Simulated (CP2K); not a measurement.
Consider chloroketene at its PBE geometry (Å).

```xyz
5

O     1.9988   -0.1763   -0.2665
C     0.8469   -0.0095   -0.0922
C    -0.4481    0.1777    0.1014
Cl   -1.5613   -1.1264   -0.1798
H    -0.8363    1.1346    0.4371
```

Method: CP2K XAS_TDP, all-electron GAPW, PBEh(45%), aug-pc-2, TDA, GW2X-corrected core level, no relativity.

Predict the bright core excitations at the C K edge.

Leading lines: C2 287.61 eV and C3 288.70 eV. The leading line of an atom is its first one with 35 % of the strongest within 2.5 eV of its lowest line over the strength cut. Core ionisation energies at this level: C2 295.91 and C3 292.49 eV.

The first six lines of each atom computed with a strength over 0.0015:

```
                      atom  energy (eV)  states  strength, one atom  above the computed threshold
    C2 (bonded to C and O)       287.61       1              0.0728                              
                                 290.95       1              0.0731                              
                                 294.72       1              0.0040                              
                                 296.46       1              0.0016                           yes
                                 297.73       1              0.0039                           yes
                                 298.76       1              0.0036                           yes
C3 (bonded to C, Cl and H)       286.64       1              0.0143                              
                                 288.70       1              0.0412                              
                                 289.44       1              0.0124                              
                                 290.51       1              0.0221                              
                                 291.14       1              0.0186                              
                                 291.66       1              0.0029
```

Lines are vertical, at one geometry, with no vibrational structure. GW2X ionisation energies and lines can be off by 1 to 2 eV either way, and a good line position may hide errors that cancel. These values hold no scalar relativity, about 0.1 eV for C 1s. Rydberg lines, and the discretised continuum above threshold, depend on the basis and the box.

Measured cost: 49 s on 2 threads of Arm Neoverse V1, shared host (CP2K, core-level spectrum, PBEh(45%), all-electron, C2HClO, 5 atoms, basis aug-pc-2).

[Banner, clock and machine lines of the logs are left out without a mark of their own.]

[Logs are printed without paths, hosts, clocks, repeated set-up lines and the standing remarks that a program may print on its own settings, such as how far it seeks lower states.]

[Hosts, paths, dates, database ids (printed as entryN), source tags and the programs' standing remarks are cut or masked in the printed files.]
